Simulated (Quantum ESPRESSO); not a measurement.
# puckered GeS, 1 layer, stepped through biaxial strain, part 3 of 7

Aim: how the results for puckered GeS, 1 layer change with biaxial strain.

Quantum ESPRESSO 7.5; plane-wave DFT, PBE, GBRV ultrasoft pseudopotentials.

So far. Step 2 (Variable-cell relaxation of the reference):  The last row is no step: it is a fresh SCF in the final cell with a new plane-wave basis, -0 meV from the row before. Step 3 (Relaxation with pw.x, -4 %): The relaxation lowers the energy by 14 meV an atom.

## Step 4: SCF with pw.x, -4 %

The self-consistent run of this member.

Input file m0.scf.in:

```
&control
  prefix = 'm0.scf'
  outdir = './out'
  pseudo_dir = './pseudo'
  calculation = 'scf'
  tprnfor = .true.
/
&system
  ibrav = 0
  nat = 4
  ntyp = 2
  ecutwfc = 40
  ecutrho = 200
  occupations = 'smearing'
  smearing = 'fd'
  degauss = 0.002
  nbnd = 24
/
&electrons
  conv_thr = 1e-09
  mixing_beta = 0.4
  electron_maxstep = 120
  mixing_mode = 'plain'
/
ATOMIC_SPECIES
  Ge  72.6300  ge_pbe_v1.4.uspp.F.UPF
  S   32.0600  s_pbe_v1.4.uspp.F.UPF
CELL_PARAMETERS angstrom
  4.33403351520000 0.00000000000000 0.00000000000000
  0.00000000000000 3.49477729152000 0.00000000000000
  0.00000000000000 0.00000000000000 17.44000000000000
ATOMIC_POSITIONS crystal
  Ge  0.057898810100 0.000000000000 0.425558540100
  S   0.442101189900 0.500000000000 0.437838551000
  S   0.942101189900 0.000000000000 0.562161449000
  Ge  0.557898810100 0.500000000000 0.574441459900
K_POINTS automatic
  8 8 1 0 0 0
```

Run with:

```sh
OMP_NUM_THREADS=1 mpirun -n 4 pw.x -nk 4 -in m0.scf.in > m0.scf.out
```

Log:

```text
[banner, memory and clock lines left out]
Program PWSCF v.7.5 starts
[citation notice left out]

[...]
Message from routine setup:
[...]
bravais-lattice index     =            0
     lattice parameter (alat)  =       8.1901  a.u.
     unit-cell volume          =    1782.6039 (a.u.)^3
     number of atoms/cell      =            4
     number of atomic types    =            2
     number of electrons       =        40.00
     number of Kohn-Sham states=           24
     kinetic-energy cutoff     =      40.0000  Ry
     charge density cutoff     =     200.0000  Ry
     scf convergence threshold =      1.0E-09
     mixing beta               =       0.4000
     number of iterations used =            8  plain     mixing
     Exchange-correlation=  SLA  PW   PBX  PBC
                           (   1   4   3   4   0   0   0)

[...]
PseudoPot. # 1 for Ge read from file:
     ./pseudo/ge_pbe_v1.4.uspp.F.UPF
     Pseudo is Ultrasoft + core correction, Zval = 14.0
     Generated by new atomic code, or converted to UPF format
     Using radial grid of  873 points,  6 beta functions with:
                l(1) =   0
                l(2) =   0
                l(3) =   1
                l(4) =   1
                l(5) =   2
                l(6) =   2
     Q(r) pseudized with  8 coefficients,  rinner =    1.400   1.400   1.400
                                                       1.400   1.400

     PseudoPot. # 2 for S  read from file:
     ./pseudo/s_pbe_v1.4.uspp.F.UPF
     Pseudo is Ultrasoft + core correction, Zval =  6.0
     Generated by new atomic code, or converted to UPF format
     Using radial grid of  907 points,  6 beta functions with:
                l(1) =   0
                l(2) =   0
                l(3) =   1
                l(4) =   1
                l(5) =   2
                l(6) =   2
     Q(r) pseudized with  8 coefficients,  rinner =    1.300   1.300   1.300
                                                       1.300   1.300

     atomic species   valence    mass     pseudopotential
     Ge               14.00    72.63000     Ge( 1.00)
     S                 6.00    32.06000     S ( 1.00)

      4 Sym. Ops. (no inversion) found ( 2 have fractional translation)

[...]
number of k points=    25  Fermi-Dirac smearing, width (Ry)=  0.0020
[...]
Dense  grid:    85133 G-vectors     FFT dimensions: (  40,  30, 150)

     Smooth grid:    61015 G-vectors     FFT dimensions: (  36,  30, 135)

     Initial potential from superposition of free atoms

     starting charge      39.9982, renormalised to      40.0000

     negative rho (up, down):  2.367E-04 0.000E+00
     Starting wfcs are   26 randomized atomic wfcs

     per-process dynamical memory:    71.6 Mb

     Self-consistent Calculation

     iteration #  1     ecut=    40.00 Ry     beta= 0.40
     Davidson diagonalization with overlap
     ethr =  1.00E-02,  avg # of iterations =  2.7

     Threshold (ethr) on eigenvalues was too large:
     Diagonalizing with lowered threshold

     Davidson diagonalization with overlap
     ethr =  3.42E-04,  avg # of iterations =  2.2

     negative rho (up, down):  1.126E-04 0.000E+00

     total energy              =    -475.53386811 Ry
     estimated scf accuracy    <       0.13542107 Ry

     iteration #  2     ecut=    40.00 Ry     beta= 0.40
[...]
negative rho (up, down):  4.377E-05 0.000E+00

[...]
total energy              =    -475.55820494 Ry
     estimated scf accuracy    <       0.01421181 Ry

     iteration #  3     ecut=    40.00 Ry     beta= 0.40
[...]
negative rho (up, down):  7.438E-05 0.000E+00

[...]
total energy              =    -475.55866410 Ry
     estimated scf accuracy    <       0.00388430 Ry

     iteration #  4     ecut=    40.00 Ry     beta= 0.40
[...]
negative rho (up, down):  6.510E-05 0.000E+00

[...]
total energy              =    -475.55891143 Ry
     estimated scf accuracy    <       0.00020188 Ry

     iteration #  5     ecut=    40.00 Ry     beta= 0.40
[...]
negative rho (up, down):  5.510E-05 0.000E+00

[...]
total energy              =    -475.55894388 Ry
     estimated scf accuracy    <       0.00002783 Ry

     iteration #  6     ecut=    40.00 Ry     beta= 0.40
[...]
negative rho (up, down):  5.224E-05 0.000E+00

[...]
total energy              =    -475.55895108 Ry
     estimated scf accuracy    <       0.00000254 Ry

[...]
iteration #  9     ecut=    40.00 Ry     beta= 0.40
[...]
negative rho (up, down):  5.684E-05 0.000E+00

[...]
total energy              =    -475.55895170 Ry
     estimated scf accuracy    <       0.00000002 Ry

     iteration # 10     ecut=    40.00 Ry     beta= 0.40
[...]
negative rho (up, down):  5.791E-05 0.000E+00

[...]
total energy              =    -475.55895170 Ry
     estimated scf accuracy    <          2.9E-09 Ry

     iteration # 11     ecut=    40.00 Ry     beta= 0.40
[...]
negative rho (up, down):  5.860E-05 0.000E+00

[...]
total energy              =    -475.55895170 Ry
     estimated scf accuracy    <          1.3E-09 Ry

     iteration # 12     ecut=    40.00 Ry     beta= 0.40
[...]
negative rho (up, down):  5.970E-05 0.000E+00

[...]
End of self-consistent calculation

          k = 0.0000 0.0000 0.0000 (  7667 PWs)   bands (ev):

   -25.2549 -25.2464 -25.2390 -25.2366 -25.2103 -25.2012 -25.1966 -25.1924
   -25.1841 -25.1771 -15.4599 -13.6799  -8.5701  -5.9203  -5.5760  -4.9590
    -3.7518  -3.0581  -2.4415  -1.1885   0.3774   2.2164   2.9978   3.1057

          k = 0.0000 0.1550 0.0000 (  7639 PWs)   bands (ev):

   -25.2524 -25.2439 -25.2405 -25.2379 -25.2096 -25.2013 -25.1976 -25.1940
   -25.1831 -25.1766 -15.3195 -13.5909  -8.6890  -6.1779  -5.4785  -4.8587
    -4.1010  -3.1371  -2.5034  -1.2486   0.5139   2.5018   2.9378   3.2181

[...]
the Fermi energy is    -0.3057 ev

!    total energy              =    -475.55895170 Ry
     estimated scf accuracy    <          8.8E-11 Ry
     smearing contrib. (-TS)   =      -0.00000000 Ry
     internal energy E=F+TS    =    -475.55895170 Ry

     The total energy is F=E-TS. E is the sum of the following terms:
     one-electron contribution =   -1387.73109620 Ry
     hartree contribution      =     713.59321034 Ry
     xc contribution           =    -133.36488937 Ry
     ewald contribution        =     331.94382354 Ry

     convergence has been achieved in  12 iterations

     negative rho (up, down):  5.970E-05 0.000E+00

     Forces acting on atoms (cartesian axes, Ry/au):

     atom    1 type  1   force =    -0.00019335   -0.00000000    0.00010580
     atom    2 type  2   force =     0.00019335    0.00000000    0.00010259
     atom    3 type  2   force =     0.00019335    0.00000000   -0.00010259
     atom    4 type  1   force =    -0.00019335    0.00000000   -0.00010580

     Total force =     0.000439     Total SCF correction =     0.000035

[...]
```

Run time: 37 s. Hardware: 4 MPI ranks of Arm Neoverse V1, shared host; peak memory 0.54 GiB.

Read from the output:

- free energy: -6470.3092 eV
- Fermi energy: -0.3057 eV
- valence top, on the run's zero: -0.8604 eV
- conduction bottom, on the run's zero: 0.3533 eV
- gap by band count: 1.214 eV

## Step 5: Electrostatic potential, -4 %

plot_num = 11 writes the bare and Hartree potential, from which vacuum levels or, in a crystal, the mean potential are read.

Input file m0.pot.in:

```
&inputpp
  prefix = 'm0.scf'
  outdir = './out'
  filplot = 'm0.pot.dat'
  plot_num = 11
/
```

Run with:

```sh
OMP_NUM_THREADS=1 mpirun -n 4 pp.x -in m0.pot.in > m0.pot.out
```

Log:

```text
[banner, memory and clock lines left out]
Program POST-PROC v.7.5 starts

          URL

     ./out/m0.scf.save/

     IMPORTANT: XC functional enforced from input :
     Exchange-correlation= PBE
                           (   1   4   3   4   0   0   0)
     Any further DFT definition will be discarded
     Please, verify this is what you really want

     negative rho (up, down):  5.970E-05 0.000E+00

     Calling punch_plot, plot_num =  11
     Writing data to file  m0.pot.dat
     Message from routine chdens:
     namelist plot not found or invalid, exiting
```

Run time: 1 s. Hardware: 4 MPI ranks; peak memory 0.1 GiB; 3.8 s of CPU time.

Read from the output:

```
slope of the potential above                                          : 7.40e-5 eV/Å
upper vacuum line continued to the top atoms, over the valence top    : 4.654 eV
slope of the potential below                                          : -5.50e-5 eV/Å
lower vacuum line continued to the bottom atoms, over the valence top : 4.654 eV
vacuum level at the upper face over the valence top of the mesh       : 4.654 eV
vacuum level at the lower face over the valence top of the mesh       : 4.654 eV
```

Electrostatic potential energy of an electron; zero at the highest filled level of the SCF mesh. The potential energy, planar mean by z:

| z (Å) | potential energy, planar mean (eV) |
| --- | --- |
| 0.0 | 4.65 |
| 0.5 | 4.65 |
| 1.0 | 4.65 |
| 1.5 | 4.65 |
| 2.0 | 4.65 |
| 2.5 | 4.65 |
| 3.0 | 4.65 |
| 3.5 | 4.65 |
| 4.0 | 4.65 |
| 4.5 | 4.65 |
| 5.0 | 4.62 |
| 5.5 | 4.50 |
| 6.0 | 3.99 |
| 6.5 | 1.82 |
| 7.0 | -5.63 |
| 7.5 | -13.4 |
| 8.0 | -8.49 |
| 8.5 | 0.667 |
| 9.0 | 0.0928 |
| 9.5 | -9.84 |
| 10.0 | -13.0 |
| 10.5 | -4.49 |
| 11.0 | 2.26 |
| 11.5 | 4.10 |
| 12.0 | 4.53 |
| 12.5 | 4.62 |
| 13.0 | 4.65 |
| 13.5 | 4.65 |
| 14.0 | 4.65 |
| 14.5 | 4.65 |
| 15.0 | 4.65 |
| 15.5 | 4.65 |
| 16.0 | 4.65 |
| 16.5 | 4.65 |
| 17.0 | 4.65 |

(Part 3 of 7 ends here.)

[Logs are printed without paths, hosts, clocks, repeated set-up lines and the standing remarks that a program may print on its own settings, such as how far it seeks lower states.]

[Hosts, paths, dates, database ids (printed as entryN), source tags and the programs' standing remarks are cut or masked in the printed files.]

[Maps of the electrostatic potential energy from the unnamed code leave out the sawtooth potential of an applied field or a dipole correction, so their vacuum need not be flat; planar profiles and work functions include it.]
